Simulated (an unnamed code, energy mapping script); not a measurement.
# EuS in the rock-salt structure: J from the energies of magnetic orders, part 2 of 3

How strongly do the moments of EuS in the rock-salt structure couple under PBE+U (6.6 eV)? The plan is to run several orders and fit a Heisenberg model.

PBE with U = 6.6 eV on Eu f, ortho-atomic projectors; plane waves, U on orthogonalised atomic orbitals unless named otherwise, collinear spin, no spin–orbit coupling.

So far. Step 4 (Parallel start in cell A (4 atoms)): The run ends ferromagnetic.

## 5. Order 2: compensated +−, cell A of 4 atoms

This order reverses 8 of the 12 neighbours at 4.25 Å, 0 of the 6 neighbours at 6.01 Å and 16 of the 24 neighbours at 7.36 Å, counted for an average magnetic atom.

File input.yaml:

```yaml
crystal:
  lattice:
    - [0.0, -3.004001738, -3.004001738]
    - [0.0, 3.004001738, -3.004001738]
    - [6.008003476, 0.0, 0.0]
  atoms:
    - { symbol: Eu, position: [0.5, 0.5, 0.5], spin: 7.0 }
    - { symbol: Eu, position: [0.0, 0.0, 0.0], spin: -7.0 }
    - { symbol: S, position: [0.5, 0.5, 0.0] }
    - { symbol: S, position: [0.0, 0.0, 0.5] }
magnetization:
  spin_polarized: true
kpoints:
  mp_grid: { grid: [6, 6, 5] }
hamiltonian:
  xc: pbe
  hubbard:
    sites:
      - { species: Eu, l: f, u_eff: 6.6 }
      - { site: 0, l: f, u_eff: 6.6, starting_ns: [{ spin: up, occupation_matrix: eu1_major }, { spin: down, occupation_matrix: eu1_minor }] }
      - { site: 1, l: f, u_eff: 6.6, starting_ns: [{ spin: up, occupation_matrix: eu1_minor }, { spin: down, occupation_matrix: eu1_major }] }
    projectors: ortho-atomic
    occupation_matrices:
      eu1_major:
        matrix:
          - [0.993, 0.0, 0.0, 0.0, 0.0, 0.0, 0.0]
          - [0.0, 0.995, 0.0, 0.0, 0.0, 0.001, 0.0]
          - [0.0, 0.0, 0.995, 0.0, 0.0, 0.0, -0.001]
          - [0.0, 0.0, 0.0, 0.996, 0.0, 0.0, 0.0]
          - [0.0, 0.0, 0.0, 0.0, 0.996, 0.0, 0.0]
          - [0.0, 0.001, 0.0, 0.0, 0.0, 0.994, 0.0]
          - [0.0, 0.0, -0.001, 0.0, 0.0, 0.0, 0.994]
      eu1_minor:
        matrix:
          - [0.003, 0.0, 0.0, 0.0, 0.0, 0.0, 0.0]
          - [0.0, 0.002, 0.0, 0.0, 0.0, -0.001, 0.0]
          - [0.0, 0.0, 0.002, 0.0, 0.0, 0.0, 0.001]
          - [0.0, 0.0, 0.0, 0.001, 0.0, 0.0, 0.0]
          - [0.0, 0.0, 0.0, 0.0, 0.001, 0.0, 0.0]
          - [0.0, -0.001, 0.0, 0.0, 0.0, 0.002, 0.0]
          - [0.0, 0.0, 0.001, 0.0, 0.0, 0.0, 0.002]
scf:
  occupations: { method: fermi_dirac, width: 0.03 }
output:
  eigenvalues: true
  write_density: true
  write_potential: true
  elf: true
  volumetric_format: npy
```

Started as:

```
> dft run input.yaml --threads 4 --pin off --max-ram 8192MiB --backend cpu --events-out ev --progress --plain --runs-dir out
```

Numbers of over 12 decimals in the logs are rounded to 6 here.

What it wrote:

```text
[...]
Crystal: 4 atoms, lattice volume = 108.433 Å³
Basis set: ecut = 420 eV, 2101 PW (Γ)
Bands: 36, of which v1, the nominal top of the filled ones, is band 23 counted from 1 (22 counted from 0)
Symmetry: 8 space group operations
k-points: 39 of 180
[...]
Starting moments: Σ|m| = 14 μB on 2 of 4 sites
[...]
the translation (0.5, 0.5, 0.5) carries every atom to within crystal.symmetry.tolerance of an atom of its element with the starting moment reversed, but both spin channels are solved: the dense FFT box has an odd point count along it
SCF iter   1: F=—  HF=-19341.783446 eV  |F-HF|=—  |Δ(HF+E_count)|=         —  Δρ=2.49e-1 (↑2.49e-1 ↓2.49e-1)  dr2=6.30e0  dr2_m=6.01e1  M=0.000 μB ∫|m|=14.354 μB  β_m=1.00  ethr=3.10e-3  ⟨swp⟩=6.0  Hψ=10954  notcnv=0  defer=1
[...]
SCF iter  13: F=-19345.092807 eV  HF=-19345.092807 eV  |F-HF|=1.17e-8  |Δ(HF+E_count)|=   1.35e-7  Δρ=2.50e-6 (↑1.94e-6 ↓2.50e-6)  dr2=1.70e-8  dr2_m=1.61e-9  M=-0.000 μB ∫|m|=14.114 μB  ethr=2.17e-10  ⟨swp⟩=15.8  Hψ=17022  notcnv=0
SCF 1 converged in 13 iterations: F = -19345.092807 eV  dr2 = 1.70e-8
[...]
SCF converged after 13 iterations
Magnetization: -0.0000 μB (23.0000 up, 23.0000 down)
Absolute magnetization: 14.1134 μB (∫|ρ↑−ρ↓|, with the PAW one-centre terms)
[...]
Per-site moments (μB) at R_I (Å): [(6.881720, 1.239150716925), (-6.881724, 1.239150716925), (0.022225, 1.239150716925), (-0.022223, 1.239150716925)]
Free energy (F): -19345.092807 eV
[...]
Internal energy: -19345.092807 eV  (E = F + TS)
E sigma→0 (E₀):  -19345.092807 eV
Fermi energy:    9.005608 eV
[...]
--- Specified on-site occupations, and those of the state reported ---
  electrons in the specified blocks: 13.9520 specified, 13.9490 found
[...]
--- Band table (eV; the first three rows and the last of 78) ---
  k-point 0 ↑: bands = [... 19 lower, 7.7247, 8.2244, 8.3299, 8.3299, 9.6722, 11.0835, 11.6151, 11.6151, ... 9 higher]
  k-point 1 ↑: bands = [... 19 lower, 7.6563, 7.8620, 8.2728, 8.2728, 9.7970, 11.4330, 11.4993, 12.0206, ... 9 higher]
  k-point 2 ↑: bands = [... 19 lower, 7.5135, 7.6271, 8.2057, 8.2057, 10.1116, 10.9236, 12.0036, 12.6483, ... 9 higher]
  k-point 38 ↓: bands = [... 19 lower, 7.5375, 7.5499, 7.5499, 7.6906, 11.4459, 11.4459, 13.1375, 13.1375, ... 9 higher]
Occupation matrices written to <dir>
```

It took 8.6 s on 4 threads of Arm Neoverse V1, shared host; peak memory 0.63 GiB.

Spin moment in the sphere by atom:

```
atom  spin moment in the sphere (μB)
 Eu1                            6.88
 Eu2                           -6.88
  S3                            0.02
  S4                           -0.02
```

The run ends antiferromagnetic, 5.28 meV a magnetic atom above the parallel order of its cell.

Spin density in the ac plane of the conventional cell at fractional y = 0.000, with atoms of Eu and S within 0.2 Å of it.

Ten even steps from '_' (-14 e/Å³) to '@' (15 e/Å³), each cell a mean:
```
..--============================::
==================================
==================================
==================================
==================================
================++================
==============++++++++============
============++**%%##++============
============++**@@%%++++==========
============++++****++============
==============++++++==============
==================================
==================================
==================================
==================================
--==============================--
__--============================..
```
Columns run along a (6.0 Å), rows up along c (6.0 Å), edges of the conventional cell, whose origin can differ from the input's. Atoms in or near the plane, at fractional coordinates: Eu at (0.50, 0.50), Eu at (0.00, 0.00), S at (0.00, 0.50), S at (0.50, 0.00).

ELF in the ac plane of the conventional cell at fractional y = 0.000, with atoms of Eu and S within 0.2 Å of it. It is the smooth field of the valence electrons, not physical close to the nuclei.

Values, 9 rows by 16 columns, each cell a mean:
```
0.54 0.72 0.58 0.17 0.33 0.76 0.83 0.60 0.50 0.75 0.83 0.56 0.14 0.39 0.71 0.63
0.42 0.32 0.15 0.05 0.18 0.48 0.64 0.69 0.70 0.67 0.58 0.32 0.07 0.09 0.25 0.39
0.53 0.50 0.42 0.22 0.07 0.08 0.16 0.26 0.28 0.21 0.11 0.06 0.13 0.34 0.47 0.53
0.67 0.81 0.81 0.54 0.13 0.32 0.66 0.71 0.68 0.71 0.49 0.15 0.30 0.75 0.83 0.73
0.17 0.62 0.84 0.60 0.17 0.49 0.76 0.42 0.25 0.67 0.67 0.24 0.34 0.80 0.78 0.33
0.79 0.83 0.78 0.49 0.11 0.23 0.54 0.68 0.69 0.63 0.37 0.11 0.27 0.69 0.82 0.81
0.36 0.33 0.26 0.14 0.07 0.11 0.18 0.24 0.25 0.21 0.14 0.08 0.09 0.21 0.30 0.35
0.58 0.48 0.25 0.07 0.23 0.60 0.77 0.80 0.80 0.79 0.70 0.41 0.08 0.14 0.39 0.55
0.36 0.69 0.64 0.21 0.34 0.78 0.81 0.44 0.31 0.68 0.84 0.58 0.15 0.45 0.74 0.50
```
Columns run along a (6.0 Å), rows up along c (6.0 Å), edges of the conventional cell, whose origin can differ from the input's. Atoms in or near the plane, at fractional coordinates: Eu at (0.50, 0.50), Eu at (0.00, 0.00), S at (0.00, 0.50), S at (0.50, 0.00).

## 6. Order 3: parallel, cell B of 4 atoms

A new cell needs its own zero of energy.

This run holds the same structure in another cell (c 6.008 → 7.358 Å, α 90.0 → 73.2°, β 90.0 → 73.2°, γ 90.0 → 60.0°).

Changes to input.yaml since step 5:

```diff
@@ -3,9 +3,9 @@
     - [0.0, -3.004001738, -3.004001738]
-    - [0.0, 3.004001738, -3.004001738]
-    - [6.008003476, 0.0, 0.0]
+    - [-3.004001738, 0.0, -3.004001738]
+    - [3.004001738, 3.004001738, -6.008003476]
   atoms:
     - { symbol: Eu, position: [0.5, 0.5, 0.5], spin: 7.0 }
-    - { symbol: Eu, position: [0.0, 0.0, 0.0], spin: -7.0 }
-    - { symbol: S, position: [0.5, 0.5, 0.0] }
-    - { symbol: S, position: [0.0, 0.0, 0.5] }
+    - { symbol: Eu, position: [0.0, 0.0, 0.0], spin: 7.0 }
+    - { symbol: S, position: [0.75, 0.75, 0.75] }
+    - { symbol: S, position: [0.25, 0.25, 0.25] }
 magnetization:
@@ -13,3 +13,3 @@
 kpoints:
-  mp_grid: { grid: [6, 6, 5] }
+  mp_grid: { grid: [7, 7, 7] }
 hamiltonian:
@@ -20,3 +20,3 @@
       - { site: 0, l: f, u_eff: 6.6, starting_ns: [{ spin: up, occupation_matrix: eu1_major }, { spin: down, occupation_matrix: eu1_minor }] }
-      - { site: 1, l: f, u_eff: 6.6, starting_ns: [{ spin: up, occupation_matrix: eu1_minor }, { spin: down, occupation_matrix: eu1_major }] }
+      - { site: 1, l: f, u_eff: 6.6, starting_ns: [{ spin: up, occupation_matrix: eu1_major }, { spin: down, occupation_matrix: eu1_minor }] }
     projectors: ortho-atomic
@@ -45,5 +45 @@
   eigenvalues: true
-  write_density: true
-  write_potential: true
-  elf: true
-  volumetric_format: npy
```

What it wrote:

```text
[...]
Crystal: 4 atoms, lattice volume = 108.433 Å³
Basis set: ecut = 420 eV, 2135 PW (Γ)
Bands: 36, of which v1, the nominal top of the filled ones, is band 23 counted from 1 (22 counted from 0)
Symmetry: 8 space group operations
k-points: 100 of 343
[...]
Starting moments: Σ|m| = 14 μB on 2 of 4 sites
[...]
k-point 0 ↑: bands = [... 19 lower, 7.3888, 7.4888, 7.4888, 7.5208, 7.5220, 7.5220, 7.5220, 7.5268, ... 9 higher]
  k-point 1 ↑: bands = [... 19 lower, 7.3963, 7.5141, 7.5141, 7.5147, 7.5147, 7.5222, 7.5266, 7.5302, ... 9 higher]
  k-point 2 ↑: bands = [... 19 lower, 7.4148, 7.4946, 7.4946, 7.5229, 7.5260, 7.5689, 7.5971, 7.5971, ... 9 higher]
  k-point 99 ↓: bands = [... 19 lower, 13.8052, 14.3494, 14.6328, 15.1583, 15.6215, 15.7954, 15.9393, 16.3186, ... 9 higher]
Occupation matrices written to <dir>
[key lines of the parts left out:]
SCF converged after 12 iterations
Magnetization: 14.0000 μB (30.0000 up, 16.0000 down)
Free energy (F): -19345.103791 eV
Fermi energy:    9.030716 eV
```

Elapsed: 22 s, on 4 threads; peak memory 0.92 GiB.

The run ends ferromagnetic. For each magnetic atom its energy differs from the parallel run of the first cell by -0.21 meV, an error that one common reference would have brought in.

## 7. Run 4 (compensated +−; cell B, 4 atoms)

This order reverses 6 of the 12 neighbours at 4.25 Å, 6 of the 6 neighbours at 6.01 Å and 12 of the 24 neighbours at 7.36 Å, counted for an average magnetic atom.

Changes to input.yaml since step 6:

```diff
@@ -7,3 +7,3 @@
     - { symbol: Eu, position: [0.5, 0.5, 0.5], spin: 7.0 }
-    - { symbol: Eu, position: [0.0, 0.0, 0.0], spin: 7.0 }
+    - { symbol: Eu, position: [0.0, 0.0, 0.0], spin: -7.0 }
     - { symbol: S, position: [0.75, 0.75, 0.75] }
@@ -20,3 +20,3 @@
       - { site: 0, l: f, u_eff: 6.6, starting_ns: [{ spin: up, occupation_matrix: eu1_major }, { spin: down, occupation_matrix: eu1_minor }] }
-      - { site: 1, l: f, u_eff: 6.6, starting_ns: [{ spin: up, occupation_matrix: eu1_major }, { spin: down, occupation_matrix: eu1_minor }] }
+      - { site: 1, l: f, u_eff: 6.6, starting_ns: [{ spin: up, occupation_matrix: eu1_minor }, { spin: down, occupation_matrix: eu1_major }] }
     projectors: ortho-atomic
```

What it wrote:

```text
[...]
Crystal: 4 atoms, lattice volume = 108.433 Å³
Basis set: ecut = 420 eV, 2135 PW (Γ)
Bands: 36, of which v1, the nominal top of the filled ones, is band 23 counted from 1 (22 counted from 0)
Symmetry: 4 space group operations
k-points: 100 of 343
[...]
Starting moments: Σ|m| = 14 μB on 2 of 4 sites
[...]
k-point 1 ↑: bands = [... 19 lower, 7.5409, 8.0933, 8.1704, 8.1704, 11.3189, 11.6468, 11.6868, 11.6868, ... 9 higher]
  k-point 2 ↑: bands = [... 19 lower, 7.5410, 7.8869, 8.0262, 8.0262, 11.5123, 11.9137, 11.9137, 12.0643, ... 9 higher]
  k-point 99 ↓: bands = [... 19 lower, 7.5023, 7.5078, 7.6135, 7.6821, 11.2564, 12.1129, 13.1962, 13.4605, ... 9 higher]
Occupation matrices written to <dir>
[key lines of the parts left out:]
SCF converged after 13 iterations
Magnetization: 0.0000 μB (23.0000 up, 23.0000 down)
Free energy (F): -19345.098596 eV
Fermi energy:    8.988902 eV
```

Wall time 11 s (4 threads); peak memory 0.91 GiB; 42 s of CPU time.

The run ends antiferromagnetic, 2.60 meV a magnetic atom above the parallel order of its cell.

## 8. Run 5 (parallel; cell C, 6 atoms)

A new cell needs its own zero of energy.

Changes to input.yaml since step 7:

```diff
@@ -3,9 +3,11 @@
     - [0.0, -3.004001738, -3.004001738]
-    - [-3.004001738, 0.0, -3.004001738]
-    - [3.004001738, 3.004001738, -6.008003476]
+    - [-6.008003476, 0.0, 0.0]
+    - [3.004001738, 6.008003476, -3.004001738]
   atoms:
-    - { symbol: Eu, position: [0.5, 0.5, 0.5], spin: 7.0 }
-    - { symbol: Eu, position: [0.0, 0.0, 0.0], spin: -7.0 }
-    - { symbol: S, position: [0.75, 0.75, 0.75] }
-    - { symbol: S, position: [0.25, 0.25, 0.25] }
+    - { symbol: Eu, position: [0.666666667, 0.666666667, 0.333333333], spin: 7.0 }
+    - { symbol: Eu, position: [0.333333333, 0.333333333, 0.666666667], spin: 7.0 }
+    - { symbol: Eu, position: [0.0, 0.0, 0.0], spin: 7.0 }
+    - { symbol: S, position: [0.666666667, 0.166666667, 0.333333333] }
+    - { symbol: S, position: [0.333333333, 0.833333333, 0.666666667] }
+    - { symbol: S, position: [0.0, 0.5, 0.0] }
 magnetization:
@@ -13,3 +15,3 @@
 kpoints:
-  mp_grid: { grid: [7, 7, 7] }
+  mp_grid: { grid: [6, 6, 6] }
 hamiltonian:
@@ -20,3 +22,4 @@
       - { site: 0, l: f, u_eff: 6.6, starting_ns: [{ spin: up, occupation_matrix: eu1_major }, { spin: down, occupation_matrix: eu1_minor }] }
-      - { site: 1, l: f, u_eff: 6.6, starting_ns: [{ spin: up, occupation_matrix: eu1_minor }, { spin: down, occupation_matrix: eu1_major }] }
+      - { site: 1, l: f, u_eff: 6.6, starting_ns: [{ spin: up, occupation_matrix: eu1_major }, { spin: down, occupation_matrix: eu1_minor }] }
+      - { site: 2, l: f, u_eff: 6.6, starting_ns: [{ spin: up, occupation_matrix: eu1_major }, { spin: down, occupation_matrix: eu1_minor }] }
     projectors: ortho-atomic
```

What it wrote:

```text
[...]
Crystal: 6 atoms, lattice volume = 162.649 Å³
Basis set: ecut = 420 eV, 3193 PW (Γ)
Bands: 54, of which v1, the nominal top of the filled ones, is band 35 counted from 1 (34 counted from 0)
Symmetry: 12 space group operations
k-points: 68 of 216
[...]
Starting moments: Σ|m| = 21 μB on 3 of 6 sites
[...]
k-point 0 ↑: bands = [... 31 lower, 7.4806, 7.4806, 7.4885, 7.4885, 7.5219, 7.5221, 7.5221, 7.5234, ... 15 higher]
  k-point 1 ↑: bands = [... 31 lower, 7.4728, 7.4900, 7.4966, 7.5086, 7.5139, 7.5205, 7.5226, 7.5739, ... 15 higher]
  k-point 2 ↑: bands = [... 31 lower, 7.4677, 7.4741, 7.4908, 7.4926, 7.5002, 7.5161, 7.5837, 7.6026, ... 15 higher]
  k-point 67 ↓: bands = [... 31 lower, 14.8813, 15.0119, 15.0284, 15.1328, 15.2850, 15.8403, 16.0810, 16.5140, ... 15 higher]
Occupation matrices written to <dir>
[key lines of the parts left out:]
SCF converged after 12 iterations
Magnetization: 21.0000 μB (45.0000 up, 24.0000 down)
Free energy (F): -29017.655663 eV
Fermi energy:    9.004949 eV
```

Run time: 45 s. Hardware: 4 threads; peak memory 1.3 GiB; 2.5 min of CPU time.

The run ends ferromagnetic. For each magnetic atom its energy differs from the parallel run of the first cell by -0.20 meV, an error that one common reference would have brought in.

## 9. Run 6 (uncompensated ++−; cell C, 6 atoms)

This order reverses 6.67 of the 12 neighbours at 4.25 Å, 2.67 of the 6 neighbours at 6.01 Å and 8 of the 24 neighbours at 7.36 Å, counted for an average magnetic atom.

Changes to input.yaml since step 8:

```diff
@@ -8,3 +8,3 @@
     - { symbol: Eu, position: [0.333333333, 0.333333333, 0.666666667], spin: 7.0 }
-    - { symbol: Eu, position: [0.0, 0.0, 0.0], spin: 7.0 }
+    - { symbol: Eu, position: [0.0, 0.0, 0.0], spin: -7.0 }
     - { symbol: S, position: [0.666666667, 0.166666667, 0.333333333] }
@@ -23,3 +23,3 @@
       - { site: 1, l: f, u_eff: 6.6, starting_ns: [{ spin: up, occupation_matrix: eu1_major }, { spin: down, occupation_matrix: eu1_minor }] }
-      - { site: 2, l: f, u_eff: 6.6, starting_ns: [{ spin: up, occupation_matrix: eu1_major }, { spin: down, occupation_matrix: eu1_minor }] }
+      - { site: 2, l: f, u_eff: 6.6, starting_ns: [{ spin: up, occupation_matrix: eu1_minor }, { spin: down, occupation_matrix: eu1_major }] }
     projectors: ortho-atomic
```

What it wrote:

```text
[...]
Crystal: 6 atoms, lattice volume = 162.649 Å³
Basis set: ecut = 420 eV, 3193 PW (Γ)
Bands: 54, of which v1, the nominal top of the filled ones, is band 35 counted from 1 (34 counted from 0)
Symmetry: 4 space group operations
k-points: 68 of 216
[...]
Starting moments: Σ|m| = 21 μB on 3 of 6 sites
[...]
k-point 0 ↑: bands = [... 31 lower, 7.5146, 7.5354, 7.5680, 7.6679, 8.3468, 8.3491, 8.3591, 11.0241, ... 15 higher]
  k-point 1 ↑: bands = [... 31 lower, 7.5548, 7.5610, 7.5690, 7.7306, 8.1252, 8.2191, 8.2774, 10.7391, ... 15 higher]
  k-point 2 ↑: bands = [... 31 lower, 7.5569, 7.6260, 7.7260, 7.8214, 7.8889, 8.0092, 8.1084, 9.9597, ... 15 higher]
  k-point 67 ↓: bands = [... 31 lower, 12.2167, 12.2649, 12.7596, 13.0159, 13.1315, 13.6666, 14.1929, 14.2718, ... 15 higher]
Occupation matrices written to <dir>
[key lines of the parts left out:]
SCF converged after 14 iterations
Magnetization: 7.0000 μB (38.0000 up, 31.0000 down)
Free energy (F): -29017.644179 eV
Fermi energy:    8.982307 eV
```

Wall time 40 s (4 threads); peak memory 1.3 GiB; 2.5 min of CPU time.

The run ends ferrimagnetic, 3.83 meV a magnetic atom above the parallel order of its cell.

## 10. Order 7: parallel, cell D of 6 atoms

A new cell needs its own zero of energy.

This run holds the same structure in another cell (b 6.008 → 4.248 Å, c 7.358 → 10.406 Å, α 114.1 → 90.0°, β 106.8 → 90.0°, γ 90.0 → 120.0°).

File input.yaml:

```yaml
crystal:
  lattice:
    - [0.0, 3.004001738, 3.004001738]
    - [-3.004001738, 0.0, -3.004001738]
    - [-6.008003476, -6.008003476, 6.008003476]
  atoms:
    - { symbol: Eu, position: [0.0, 0.0, 0.0], spin: 7.0 }
    - { symbol: Eu, position: [0.333333333, 0.666666667, 0.666666667], spin: 7.0 }
    - { symbol: Eu, position: [0.666666667, 0.333333333, 0.333333333], spin: 7.0 }
    - { symbol: S, position: [0.666666667, 0.333333333, 0.833333333] }
    - { symbol: S, position: [0.0, 0.0, 0.5] }
    - { symbol: S, position: [0.333333333, 0.666666667, 0.166666667] }
magnetization:
  spin_polarized: true
kpoints:
  mp_grid: { grid: [7, 7, 3] }
hamiltonian:
  xc: pbe
  hubbard:
    sites:
      - { species: Eu, l: f, u_eff: 6.6 }
      - { site: 0, l: f, u_eff: 6.6, starting_ns: [{ spin: up, occupation_matrix: eu1_major }, { spin: down, occupation_matrix: eu1_minor }] }
      - { site: 1, l: f, u_eff: 6.6, starting_ns: [{ spin: up, occupation_matrix: eu1_major }, { spin: down, occupation_matrix: eu1_minor }] }
      - { site: 2, l: f, u_eff: 6.6, starting_ns: [{ spin: up, occupation_matrix: eu1_major }, { spin: down, occupation_matrix: eu1_minor }] }
    projectors: ortho-atomic
    occupation_matrices:
      eu1_major:
        matrix:
          - [0.993, 0.0, 0.0, 0.0, 0.0, 0.0, 0.0]
          - [0.0, 0.995, 0.0, 0.0, 0.0, 0.001, 0.0]
          - [0.0, 0.0, 0.995, 0.0, 0.0, 0.0, -0.001]
          - [0.0, 0.0, 0.0, 0.996, 0.0, 0.0, 0.0]
          - [0.0, 0.0, 0.0, 0.0, 0.996, 0.0, 0.0]
          - [0.0, 0.001, 0.0, 0.0, 0.0, 0.994, 0.0]
          - [0.0, 0.0, -0.001, 0.0, 0.0, 0.0, 0.994]
      eu1_minor:
        matrix:
          - [0.003, 0.0, 0.0, 0.0, 0.0, 0.0, 0.0]
          - [0.0, 0.002, 0.0, 0.0, 0.0, -0.001, 0.0]
          - [0.0, 0.0, 0.002, 0.0, 0.0, 0.0, 0.001]
          - [0.0, 0.0, 0.0, 0.001, 0.0, 0.0, 0.0]
          - [0.0, 0.0, 0.0, 0.0, 0.001, 0.0, 0.0]
          - [0.0, -0.001, 0.0, 0.0, 0.0, 0.002, 0.0]
          - [0.0, 0.0, 0.001, 0.0, 0.0, 0.0, 0.002]
scf:
  occupations: { method: fermi_dirac, width: 0.03 }
output:
  eigenvalues: true
```

What it wrote:

```text
[...]
Crystal: 6 atoms, lattice volume = 162.649 Å³
Basis set: ecut = 420 eV, 3185 PW (Γ)
Bands: 54, of which v1, the nominal top of the filled ones, is band 35 counted from 1 (34 counted from 0)
Symmetry: 12 space group operations
k-points: 44 of 147
[...]
Starting moments: Σ|m| = 21 μB on 3 of 6 sites
[...]
k-point 0 ↑: bands = [... 31 lower, 7.5220, 7.5221, 7.5221, 7.5257, 7.5257, 7.5920, 7.5920, 7.6396, ... 15 higher]
  k-point 1 ↑: bands = [... 31 lower, 7.5040, 7.5040, 7.5048, 7.5049, 7.5226, 7.5241, 7.5262, 7.5268, ... 15 higher]
  k-point 2 ↑: bands = [... 31 lower, 7.4960, 7.5010, 7.5030, 7.5056, 7.5202, 7.5282, 7.5777, 7.5955, ... 15 higher]
  k-point 43 ↓: bands = [... 31 lower, 14.3787, 14.5662, 15.1737, 15.1918, 15.6728, 15.6850, 15.7580, 15.8388, ... 15 higher]
Occupation matrices written to <dir>
[key lines of the parts left out:]
SCF converged after 12 iterations
Magnetization: 21.0000 μB (45.0000 up, 24.0000 down)
Free energy (F): -29017.655763 eV
Fermi energy:    9.051156 eV
```

Elapsed: 29 s, on 4 threads; peak memory 1 GiB; 95 s of CPU time.

The run ends ferromagnetic. For each magnetic atom its energy differs from the parallel run of the first cell by -0.24 meV, an error that one common reference would have brought in.

(Continued in part 3 of 3.)

[Logs and program files are shortened in this print: banners, set-up blocks, solver, clock and traceback lines can be left out without a mark of their own.]

[Logs are printed without paths, hosts, clocks, repeated set-up lines and the standing remarks that a program may print on its own settings, such as how far it seeks lower states.]

[Hosts, paths, dates, database ids (printed as entryN), source tags and the programs' standing remarks are cut or masked in the printed files.]

[Where a cell is said to come from a database of computed structures, the database is the Materials Project.]
